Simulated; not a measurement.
# Phonon-limited resistivity of Sr (Fm-3m), part 2 of 3

How good a conductor is Sr (Fm-3m) when only phonons scatter, and how much computing does the answer need?

DFT PBE, scalar-relativistic, plane waves, PAW; PAW set soft_1.

So far. Step 2 (Relaxation): The largest force is now zero by symmetry and the largest stress component 0.0098 GPa, small enough for phonons. The relaxed cell has a = 6.021 Å (conventional setting).

## (3) Electron–phonon run: q 2×2×2, k 6×6×6, scattering 12×12×12

Phonons, couplings and the Boltzmann equation in one run.

input.yaml

```yaml
crystal:
  lattice:
    - [0.0, 3.010505936, 3.010505936]
    - [3.010505936, 0.0, 3.010505936]
    - [3.010505936, 3.010505936, 0.0]
  atoms:
    - { symbol: Sr, position: [0.0, 0.0, 0.0] }
kpoints:
  mp_grid: { grid: [6, 6, 6] }
hamiltonian:
  xc: pbe
  pseudopotentials: { kind: paw, paw: { folder: soft_1 } }
scf:
  occupations: { method: methfessel_paxton, width: 0.2 }
output:
  eigenvalues: true
phonons:
  method: dfpt
  qmesh: [2, 2, 2]
  temperatures: { t_max: 1000, t_step: 50 }
  qpath:
    path:
      - [[0.0, 0.0, 0.0], [0.5, 0.0, 0.5], [0.625, 0.25, 0.625]]
      - [[0.375, 0.375, 0.75], [0.0, 0.0, 0.0], [0.5, 0.5, 0.5], [0.5, 0.25, 0.75], [0.5, 0.0, 0.5]]
    npoints: 6
  electrical_resistivity:
    mesh: [12, 12, 12]
    temperatures: [20.0, 50.0, 80.0, 100.0, 150.0, 200.0, 273.0, 300.0, 400.0, 500.0, 600.0, 800.0]
  superconductivity: { mesh: [12, 12, 12] }
```

Launch:

```console
$ dft run input.yaml --threads 16 --pin off --max-ram 92160MiB --backend cuda --events-out ev --progress --plain --runs-dir out --max-vram 78GiB
```

Numbers of over 12 decimals in the logs are rounded to 6 here.

Log:

```text
[...]
Crystal: 1 atoms, lattice volume = 54.569 Å³
Basis set: ecut = 420 eV, 1067 PW (Γ), exchange–correlation on 60×60×60 points (8 copies of the dense FFT grid, shifted against one another)
Bands: 9, of which v1, the nominal top of the filled ones, is band 5 counted from 1 (4 counted from 0)
Symmetry: 48 space group operations
k-points: 16 of 216
[...]
SCF iter   1: F=—  HF=-3544.212670 eV  |F-HF|=—  |Δ(HF+E_count)|=         —  Δρ=5.12e-3  dr2=1.65e-2  ethr=3.10e-3  ⟨swp⟩=6.2  Hψ=1267  notcnv=0
[...]
SCF iter   2: F=—  HF=-3544.217178 eV  |F-HF|=—  |Δ(HF+E_count)|=   4.51e-3  S|Δr|=    0.00e0  Δρ=3.45e-3  dr2=8.92e-3  ethr=1.65e-4  ⟨swp⟩=1.1  Hψ=273  notcnv=0
[...]
SCF iter   8: F=-3544.219621 eV  HF=-3544.219621 eV  |F-HF|=9.09e-13  |Δ(HF+E_count)|=  7.59e-11  S|Δr|=    0.00e0  Δρ=6.85e-8  dr2=2.57e-12  ethr=1.00e-12  ⟨swp⟩=6.4  Hψ=1386  notcnv=0
SCF 1 converged in 8 iterations: F = -3544.219621 eV  dr2 = 2.57e-12
[...]
NSCF: frozen V_eff on 16 k-points, pencils in batches of 32, up to order 36
[...]
NSCF: frozen V_eff on 16 k-points
[...]
DFPT response loops at q = (0, 0, 0) (fractional): preconditioner auto → Kerker (q_TF=auto, 2.056 Å⁻¹) (partly filled bands, converged f_vac=0.000); β = 1.00, the filter's whole step (`scf.mixing.beta` (0.50) is not read by the response loops under this deck's `scf.mixing.preconditioner`; to damp them name `kerker` or `kerker_dos`, under which they read `scf.mixing.beta`, and type it under 1.00, their step now; both keys bind the ground state too); Anderson in place of MSR1; while a model of the screening serves, it and β = 1 on shorter waves in the place of filter and β
[...]
SCF iter   1: F=—  HF=-3544.212670 eV  |F-HF|=—  |Δ(HF+E_count)|=         —  Δρ=5.12e-3  dr2=1.65e-2  ethr=3.10e-3  ⟨swp⟩=6.2  Hψ=1267  notcnv=0
[...]
SCF iter   7: F=—  HF=-3544.219621 eV  |F-HF|=—  |Δ(HF+E_count)|=   1.44e-9  S|Δr|=    0.00e0  Δρ=5.28e-7  dr2=2.15e-10  ethr=3.47e-11  ⟨swp⟩=2.5  Hψ=244  notcnv=0
[...]
SCF 2 converged in 8 iterations: F = -3544.219621 eV  dr2 = 2.66e-12
[...]
SCF converged after 8 iterations
[...]
500.00      2.5749e1              no      2.5749e1      2.5749e1      2.5749e1        3.3199e1          2.5432e1
    600.00      2.9280e1              no      2.9280e1      2.9280e1      2.9280e1        3.9029e1          2.9022e1
    800.00      3.5741e1              no      3.5741e1      3.5741e1      3.5741e1        5.0992e1          3.5629e1
  mean free path at 20 K (of a tensor a third of its trace): 954 nm by what each carries, 653 by the Fermi surface alone
[...]
Hall coefficient in a weak field at 200 K (a third of the trace): 5.773e-10 m³/C (as a tensor it moves by 22.6 % between the two finest meshes); by each state's relaxation time: 5.126e-10 m³/C; by a constant relaxation time: -1.438e-9 m³/C
[...]
the resistivity times a path that all electrons share, by the Fermi surface of the deck's mesh alone (a third of the trace): 2.734e-15 Ω·m²
  not converged in the mesh (λ; λ_tr; the resistivity at 20 K by 133.86 %; the resistivity at 50 K by 149.09 %; the resistivity at 80 K by 113.71 %; the resistivity at 100 K by 87.69 %; the resistivity at 150 K by 46.16 %; the resistivity at 200 K by 27.14 %; the resistivity at 273 K by 15.15 %; the resistivity at 300 K by 13.21 %; the resistivity at 400 K by 8.73 %; the resistivity at 500 K by 7.84 %; the resistivit [...]
  vibrations of 8 cells: unjudged by the run; compare a larger repeat
  the changes of the potential over all sites missed a rigid shift's by 0.00 % (the site terms' by 0.02 %)
  between the force constants' wavevectors the phonons are obtained by Fourier interpolation alone: along a vector of fewer than three repeats the shortest translation of the supercell is 8.515 Å, and under 10.644 Å the phonon self-energy is left out by default: enlarge phonons.supercell (under dfpt, phonons.qmesh)
--- Superconductivity: potentials and phonons of a 2×2×2 supercell ---
           mesh         λ    ħω_log (meV)  μ* declared at (meV)
       12×12×12    0.1637           7.929                8.961
          6×6×6    0.3916           8.735                9.365
          3×3×3    0.1257           8.535                9.190
  λ by the species' shares of the modes' patterns: Sr 0.1637
  with the Fermi level up to 12.5 meV (the hardest mode) off, states and modes as they are: density of states 0.5189 to 1.2639 /eV of one spin and cell, λ 0.0887 to 0.1746
  transition temperature on the deck's mesh (K), isotropic and anisotropic, restricted to the Fermi surface (FSR) and over the full bandwidth (FBW), and the last with the density of states resolved in a narrower window:
        μ*   McMillan   Allen–Dynes      iso. FSR      iso. FBW    aniso. FSR    aniso. FBW  narrow window
      0.08      0.000         0.000    none_found    none_found    none_found    none_found     none_found
      0.10      0.000         0.000    none_found    none_found    none_found    none_found     none_found
      0.12      0.000         0.000    none_found    none_found    none_found    none_found     none_found
      0.13      0.000         0.000    none_found    none_found    none_found    none_found     none_found
      0.14      0.000         0.000    none_found    none_found    none_found    none_found     none_found
      0.16          -             -    none_found    none_found    none_found    none_found     none_found
      0.20          -             -    none_found    none_found    none_found    none_found     none_found
  none_found: no transition down to 0.1 K
  isotope coefficients −∂ln Tc/∂ln M under μ* = 0.13, the force constants as they are, of the isotropic transitions restricted to the Fermi surface and over the full bandwidth: Sr - and -
  not converged in the mesh (λ, the transition temperature): between neighbouring meshes, the two finest first, λ moves by 139.17 % and 67.89 % and the anisotropic transition temperature over the full bandwidth at μ* = 0.13 by (not known) and (not known); converged means that the two finest part by at most 2.00 % and 5.00 %
  vibrations of 8 cells: unjudged by the run; compare a larger repeat
[...]
```

Wall time 6.6 s (1 × NVIDIA GB200 with 16 threads of Arm Neoverse V2, shared host); peak memory 1.4 GiB; 33 s of CPU time.

Numbers from this step:

| Property | Result |
| --- | --- |
| gap by band count | 0.02795 eV |
| metallic on mesh | no |
| gap on the k-mesh | 0.02795 eV |
| direct gap on mesh | 0.02795 eV |
| VBM k | 0.1667, 0.3333, -0.3333 |
| CBM k | 0.1667, 0.3333, -0.3333 |
| zero point energy | 0.01268 eV/cell |
| share of imaginary modes in the plain interpolation between solved wavevectors | 0 |
| highest frequency, solved or plainly interpolated | 100.5 cm⁻¹ |
| Debye temperature (second moment) | 131 K |
| resistivity at 300 K | 17.7 μΩ cm |
| coupling constant λ | 0.1637 |
| density of states at the Fermi level | 1.163 states/eV a spin and cell |
| log mean phonon energy ħω_log | 7.929 meV |
| transport coupling constant λ_tr | 0.1967, 0.1967, 0.1967 (xx, yy, zz) |
| Drude plasma energy | 2.648, 2.648, 2.648 eV (xx, yy, zz) |

The Eliashberg function α²F by phonon energy; read off at these points:

| phonon energy (meV) | α²F | α²F tr |
| --- | --- | --- |
| 0.50 | 0 | 0 |
| 1.00 | 2.8e-4 | 3.6e-4 |
| 1.50 | 0.00118 | 0.00176 |
| 2.00 | 0.00382 | 0.00613 |
| 2.50 | 0.00526 | 0.00956 |
| 3.00 | 0.00736 | 0.0144 |
| 3.50 | 0.0107 | 0.0202 |
| 4.00 | 0.0131 | 0.0249 |
| 4.50 | 0.0157 | 0.0297 |
| 5.00 | 0.0209 | 0.0341 |
| 5.50 | 0.0281 | 0.0413 |
| 6.00 | 0.0373 | 0.0562 |
| 6.50 | 0.0462 | 0.0658 |
| 7.00 | 0.0591 | 0.0795 |
| 7.50 | 0.0680 | 0.0990 |
| 8.00 | 0.0711 | 0.110 |
| 8.50 | 0.0745 | 0.0994 |
| 9.00 | 0.0819 | 0.106 |
| 9.50 | 0.0667 | 0.0766 |
| 10.00 | 0.0860 | 0.0893 |
| 10.50 | 0.125 | 0.0953 |
| 11.00 | 0.281 | 0.219 |
| 11.43 | 0.449 | 0.345 |
| 11.50 | 0.398 | 0.276 |
| 12.00 | 0.0131 | 0.0213 |

Resistivity, by row:

| T (K) | ρ_xx (μΩ cm) | ρ_yy | ρ_zz | ρ by Ziman's lowest order, mean | ρ by relaxation times, mean | within 2 % of the coarser mesh |
| --- | --- | --- | --- | --- | --- | --- |
| 20 | 0.4188 | 0.4188 | 0.4188 | 0.6113 | 0.4101 | no |
| 50 | 3.138 | 3.138 | 3.138 | 3.562 | 3.03 | no |
| 80 | 5.646 | 5.646 | 5.646 | 6.328 | 5.48 | no |
| 100 | 7.047 | 7.047 | 7.047 | 7.988 | 6.85 | no |
| 150 | 10.12 | 10.12 | 10.12 | 11.76 | 9.863 | no |
| 200 | 12.86 | 12.86 | 12.86 | 15.18 | 12.55 | no |
| 273 | 16.46 | 16.46 | 16.46 | 19.84 | 16.12 | no |
| 300 | 17.7 | 17.7 | 17.7 | 21.49 | 17.34 | no |
| 400 | 21.93 | 21.93 | 21.93 | 27.41 | 21.58 | no |
| 500 | 25.75 | 25.75 | 25.75 | 33.2 | 25.43 | no |
| 600 | 29.28 | 29.28 | 29.28 | 39.03 | 29.02 | no |
| 800 | 35.74 | 35.74 | 35.74 | 50.99 | 35.63 | no |

By its own test the run is not converged in the mesh. λ = 0.164 and 17.7 μΩ cm at 300 K. The run's own test puts 13 % between its two finest meshes on the component of the resistivity at 300 K that moves most, so it is not converged. By the run's own test λ moves by 139 % between its two finest scattering meshes.

## (4) Resistivity: q 3×3×3, k 9×9×9, scattering 12×12×12

The next rung changes the q mesh, which sets the reach of the force constants and couplings; the k mesh of the density and its response.

input.yaml: that of step 3 with these lines changed.

```diff
@@ -8,3 +8,3 @@
 kpoints:
-  mp_grid: { grid: [6, 6, 6] }
+  mp_grid: { grid: [9, 9, 9] }
 hamiltonian:
@@ -18,3 +18,3 @@
   method: dfpt
-  qmesh: [2, 2, 2]
+  qmesh: [3, 3, 3]
   temperatures: { t_max: 1000, t_step: 50 }
```

Log:

```text
[...]
Crystal: 1 atoms, lattice volume = 54.569 Å³
Basis set: ecut = 420 eV, 1067 PW (Γ), exchange–correlation on 60×60×60 points (8 copies of the dense FFT grid, shifted against one another)
Bands: 9, of which v1, the nominal top of the filled ones, is band 5 counted from 1 (4 counted from 0)
Symmetry: 48 space group operations
k-points: 35 of 729
[...]
0.13      0.000         0.000    none_found    none_found    none_found    none_found     none_found
      0.14          -             -    none_found    none_found    none_found    none_found     none_found
      0.16          -             -    none_found    none_found    none_found    none_found     none_found
      0.20          -             -    none_found    none_found    none_found    none_found     none_found
  none_found: no transition down to 0.1 K
[...]
vibrations of 27 cells: unjudged by the run; compare a larger repeat
[...]
[key lines of the parts left out:]
SCF converged after 8 iterations
```

Elapsed: 6.2 s, on 1 × NVIDIA GB200 with 16 threads; peak memory 1.3 GiB; 35 s of CPU time.

This step gave:

```
gap by band count                                 : 0.09051 eV
gap on the k-mesh                                 : 0.09051 eV
direct gap on mesh                                : 0.2300 eV
VBM k                                             : 0.2222, 0.4444, -0.3333
CBM k                                             : 0, 0.2222, -0.4444
zero point energy                                 : 0.01280 eV/cell
highest frequency, solved or plainly interpolated : 105.4 cm⁻¹
Debye temperature (second moment)                 : 133 K
resistivity at 300 K                              : 17.08 μΩ cm
coupling constant λ                               : 0.1518
density of states at the Fermi level              : 1.171 states/eV a spin and cell
log mean phonon energy ħω_log                     : 8.049 meV
transport coupling constant λ_tr                  : 0.1894, 0.1894, 0.1894 (xx, yy, zz)
Drude plasma energy                               : 2.645, 2.645, 2.645 eV (xx, yy, zz)
resistivity times mean free path                  : 27.39, 27.39, 27.39 × 10⁻¹⁶ Ω m² (xx, yy, zz)
second-moment phonon energy ħω₂                   : 9.074 meV
```

By its own test the run is not converged in the mesh. λ = 0.152 and 17.1 μΩ cm at 300 K, against 0.164 and 17.7 in the run with q 2×2×2, k 6×6×6, scattering 12×12×12 (-7.3 % and -3.5 %). The run's own test puts 13 % between its two finest meshes on the component of the resistivity at 300 K that moves most, more than that change; on the next coarser mesh the mean ρ changes by -3.4 % between the two runs, against -3.5 % on the finest. By the run's own test λ moves by 141 % between its two finest scattering meshes.

## (5) Coupling and resistivity: q 4×4×4, k 12×12×12, scattering 16×16×16

The next rung changes the q mesh, which sets the reach of the force constants and couplings; the k mesh of the density and its response; the scattering mesh, which samples the Fermi surface; the phonon self-energy between the q points, now taken in.

input.yaml, the sections that differ from step 4:

```yaml
kpoints:
  mp_grid: { grid: [12, 12, 12] }
phonons:
  method: dfpt
  qmesh: [4, 4, 4]
  temperatures: { t_max: 1000, t_step: 50 }
  qpath:
    path:
      - [[0.0, 0.0, 0.0], [0.5, 0.0, 0.5], [0.625, 0.25, 0.625]]
      - [[0.375, 0.375, 0.75], [0.0, 0.0, 0.0], [0.5, 0.5, 0.5], [0.5, 0.25, 0.75], [0.5, 0.0, 0.5]]
    npoints: 6
  electrical_resistivity:
    mesh: [16, 16, 16]
    temperatures: [20.0, 50.0, 80.0, 100.0, 150.0, 200.0, 273.0, 300.0, 400.0, 500.0, 600.0, 800.0]
  superconductivity: { mesh: [16, 16, 16] }
# crystal, hamiltonian, scf, output: as in step 4
```

Log:

```text
[...]
Crystal: 1 atoms, lattice volume = 54.569 Å³
Basis set: ecut = 420 eV, 1067 PW (Γ), exchange–correlation on 60×60×60 points (8 copies of the dense FFT grid, shifted against one another)
Bands: 9, of which v1, the nominal top of the filled ones, is band 5 counted from 1 (4 counted from 0)
Symmetry: 48 space group operations
k-points: 72 of 1728
[...]
0.20          -             -    none_found    none_found    none_found    none_found     none_found
  none_found: no transition down to 0.1 K
[...]
not converged in the mesh (λ): between neighbouring meshes, the two finest first, λ moves by 27.96 % and 11165.61 % and the anisotropic transition temperature over the full bandwidth at μ* = 0.13 by nothing (neither mesh has one) and (not known); converged means that the two finest part by at most 2.00 % and 5.00 %
  vibrations of 64 cells: unjudged by the run; compare a larger repeat
[...]
[key lines of the parts left out:]
SCF converged after 8 iterations
```

Run time: 16 s. Hardware: 1 × NVIDIA GB200 with 16 threads; peak memory 3 GiB; 1.9 min of CPU time.

Numbers from this step:

```yaml
metallic_on_mesh: yes
gap_on_the_k_mesh: 0 eV
zero_point_energy: 0.01282 eV/cell
highest_frequency_solved_or_plainly_interpolated: 103.5 cm⁻¹
resistivity_at_300_k: 21.53 μΩ cm
coupling_constant_lambda: 0.1485
density_of_states_at_the_fermi_level: 1.186 states/eV a spin and cell
log_mean_phonon_energy_omega_log: 6.581 meV
transport_coupling_constant_lambda_tr: 0.2087, 0.2087, 0.2087 (xx, yy, zz)
drude_plasma_energy: 2.441, 2.441, 2.441 eV (xx, yy, zz)
resistivity_times_mean_free_path: 27.4, 27.4, 27.4 × 10⁻¹⁶ Ω m² (xx, yy, zz)
second_moment_phonon_energy_omega: 8.444 meV
coupling_lambda_by_branch: 0.0505, 0.0211, 0.077 (branches by rank of frequency)
```

By its own test the run is not converged in the mesh. λ = 0.148 and 21.5 μΩ cm at 300 K, against 0.152 and 17.1 in the run with q 3×3×3, k 9×9×9, scattering 12×12×12 (-2.2 % and +26.1 %). The run's own test puts 27 % between its two finest meshes on the component of the resistivity at 300 K that moves most, more than that change. By the run's own test λ moves by 28 % between its two finest scattering meshes.

## (6) Electron–phonon run: q 4×4×4, k 16×16×16, scattering 20×20×20

The next rung changes the k mesh of the density and its response; the scattering mesh, which samples the Fermi surface.

input.yaml: that of step 5 with these lines changed.

```diff
@@ -8,3 +8,3 @@
 kpoints:
-  mp_grid: { grid: [12, 12, 12] }
+  mp_grid: { grid: [16, 16, 16] }
 hamiltonian:
@@ -26,4 +26,4 @@
   electrical_resistivity:
-    mesh: [16, 16, 16]
+    mesh: [20, 20, 20]
     temperatures: [20.0, 50.0, 80.0, 100.0, 150.0, 200.0, 273.0, 300.0, 400.0, 500.0, 600.0, 800.0]
-  superconductivity: { mesh: [16, 16, 16] }
+  superconductivity: { mesh: [20, 20, 20] }
```

Log:

```text
[...]
Crystal: 1 atoms, lattice volume = 54.569 Å³
Basis set: ecut = 420 eV, 1067 PW (Γ), exchange–correlation on 60×60×60 points (8 copies of the dense FFT grid, shifted against one another)
Bands: 9, of which v1, the nominal top of the filled ones, is band 5 counted from 1 (4 counted from 0)
Symmetry: 48 space group operations
k-points: 145 of 4096
[...]
0.13          -             -    none_found    none_found    none_found    none_found     none_found
      0.14          -             -    none_found    none_found    none_found    none_found     none_found
      0.16          -             -    none_found    none_found    none_found    none_found     none_found
      0.20          -             -    none_found    none_found    none_found    none_found     none_found
  none_found: no transition down to 0.1 K
[...]
vibrations of 64 cells: unjudged by the run; compare a larger repeat
[...]
[key lines of the parts left out:]
SCF converged after 8 iterations
```

Wall time 20 s (1 × NVIDIA GB200 with 16 threads); peak memory 3 GiB.

Numbers from this step:

```yaml
zero_point_energy: 0.01281 eV/cell
highest_frequency_solved_or_plainly_interpolated: 103.6 cm⁻¹
resistivity_at_300_k: 21.99 μΩ cm
coupling_constant_lambda: 0.1257
density_of_states_at_the_fermi_level: 0.8254 states/eV a spin and cell
log_mean_phonon_energy_omega_log: 6.706 meV
transport_coupling_constant_lambda_tr: 0.1476, 0.1476, 0.1476 (xx, yy, zz)
drude_plasma_energy: 2.403, 2.403, 2.403 eV (xx, yy, zz)
resistivity_times_mean_free_path: 27.25, 27.25, 27.25 × 10⁻¹⁶ Ω m² (xx, yy, zz)
second_moment_phonon_energy_omega: 8.466 meV
coupling_lambda_by_branch: 0.0428, 0.0189, 0.064 (branches by rank of frequency)
```

The Eliashberg function α²F has structure finer than the step of the table below, so its rows give means over 0.5 meV, whole bins alone (the curve runs from 0.05 to 12.8 meV). Peaks (meV: height): α²F 11.69: 0.334; α²F tr 11.69: 0.293.

Eliashberg function α²F against phonon energy; means over each step:

| phonon energy (meV) | α²F | α²F tr |
| --- | --- | --- |
| 0.5 | 1.8e-4 | 1.5e-4 |
| 1.0 | 0.00243 | 0.00247 |
| 1.5 | 0.00505 | 0.00631 |
| 2.0 | 0.00753 | 0.0105 |
| 2.5 | 0.00921 | 0.0135 |
| 3.0 | 0.0104 | 0.0149 |
| 3.5 | 0.0120 | 0.0167 |
| 4.0 | 0.0135 | 0.0188 |
| 4.5 | 0.0154 | 0.0221 |
| 5.0 | 0.0183 | 0.0268 |
| 5.5 | 0.0217 | 0.0329 |
| 6.0 | 0.0272 | 0.0420 |
| 6.5 | 0.0346 | 0.0530 |
| 7.0 | 0.0399 | 0.0600 |
| 7.5 | 0.0421 | 0.0592 |
| 8.0 | 0.0453 | 0.0627 |
| 8.5 | 0.0462 | 0.0618 |
| 9.0 | 0.0452 | 0.0535 |
| 9.5 | 0.0478 | 0.0477 |
| 10.0 | 0.0647 | 0.0581 |
| 10.5 | 0.0979 | 0.0746 |
| 11.0 | 0.115 | 0.0902 |
| 11.5 | 0.212 | 0.184 |
| 12.0 | 0.0389 | 0.0436 |
| 12.5 | 0.00965 | 0.0140 |

By its own test the run is not converged in the mesh. λ = 0.126 and 22.0 μΩ cm at 300 K, against 0.148 and 21.5 in the run with q 4×4×4, k 12×12×12, scattering 16×16×16 (-15.4 % and +2.1 %). The run's own test puts 11 % between its two finest meshes on the component of the resistivity at 300 K that moves most, more than that change. By the run's own test λ moves by 52 % between its two finest scattering meshes.

(Continued in part 3 of 3.)

[Logs are printed without paths, hosts, clocks, repeated set-up lines and the standing remarks that a program may print on its own settings, such as how far it seeks lower states.]

[Hosts, paths, dates, database ids (printed as entryN), source tags and the programs' standing remarks are cut or masked in the printed files.]
